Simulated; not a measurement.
## W2CO2 MXene monolayer: dipole of the cell against applied field, fitted and tested on a withheld row

System: W2CO2 MXene monolayer, 2 O, 2 W and 1 C in the cell. Cell as run: a = 3.096, b = 3.096, c = 22.489 Å, angles 90.0, 90.0, 120.0°, 5 atoms. From the study “W2CO2 MXene monolayer in a perpendicular field”.

Method: plane-wave DFT, PBE-D3(BJ), built-in PAW (set soft_1); response to a field along the normal, atoms held; PAW set soft_1. The program's warnings: xc potential rough in thin density. There is no gap over 0.03 eV, with or without the field. The main runs have no spin polarisation; a magnetic state could lie lower and would change these results. The field series itself is without spin-orbit coupling.

Computed values, one withheld:

```tsv
applied field (V/Å)	dipole of the cell (e·Å)
-0.25	-0.0626
-0.03	-0.0075
0	0.0000
0.03	0.0075
0.15	?
0.25	0.0626
```

Q: Fit the rows given and predict the dipole of the cell at applied field = 0.15 V/Å.

**Law.** In a weak field the induced dipole is proportional to the field, so the points should lie on a straight line whose intercept is the permanent dipole. In symbols, p = c0 + c1 F, with dipole of the cell in e·Å.

**Fit.** Least squares on 5 rows: the means are 0 for F and 2.7756e-18 for the value; the sums about the means are Sxx = 0.1268 and Sxy = 0.03175. So c1 = Sxy/Sxx = 0.250394 and c0 = 2.7756e-18 − c1 × 0 = 0.

```tsv
applied field (V/Å)	computed	fit	computed − fit
-0.25	-0.0626	-0.06260	0.00000
-0.03	-0.0075	-0.00751	0.00001
0	0.0000	0.00000	0.00000
0.03	0.0075	0.00751	-0.00001
0.25	0.0626	0.06260	0.00000
```

The slope, 0.25 e Å²/V, is the response of the cell; times 14.40 eV Å it is a polarisability volume α of 3.61 Å³. Over the cell's area of 8.303 Å², 4πα/A = 5.46 Å, which in a slab model is d (1 − 1/ε).

**Prediction.** At applied field = 0.15 V/Å the law predicts 0.03756 e·Å. The computed value is 0.0376 e·Å, within one unit of its last digit of the prediction. The row lies between fitted rows, so this is an interpolation. The miss is of the size of the rounding of the printed values.

Wall times in the study that this comes from, which may hold more runs than are used here (PBE-D3(BJ), W2CO2, 5 atoms, k-mesh 18×18×1, cutoff 420 eV), all on 4 threads of Arm Neoverse V2, shared host:

| run | runs | wall time |
| --- | --- | --- |
| SCF, bands and DOS | 2 | 22 s each |
| SCF and bands | 4 | 9 to 9.3 s each |

[Logs are printed without paths, hosts, clocks, repeated set-up lines and the standing remarks that a program may print on its own settings, such as how far it seeks lower states.]

[Hosts, paths, dates, database ids (printed as entryN), source tags and the programs' standing remarks are cut or masked in the printed files.]

[Maps of the electrostatic potential energy from the program leave out the sawtooth potential of an applied field or a dipole correction, so their vacuum need not be flat; planar profiles and work functions include it.]
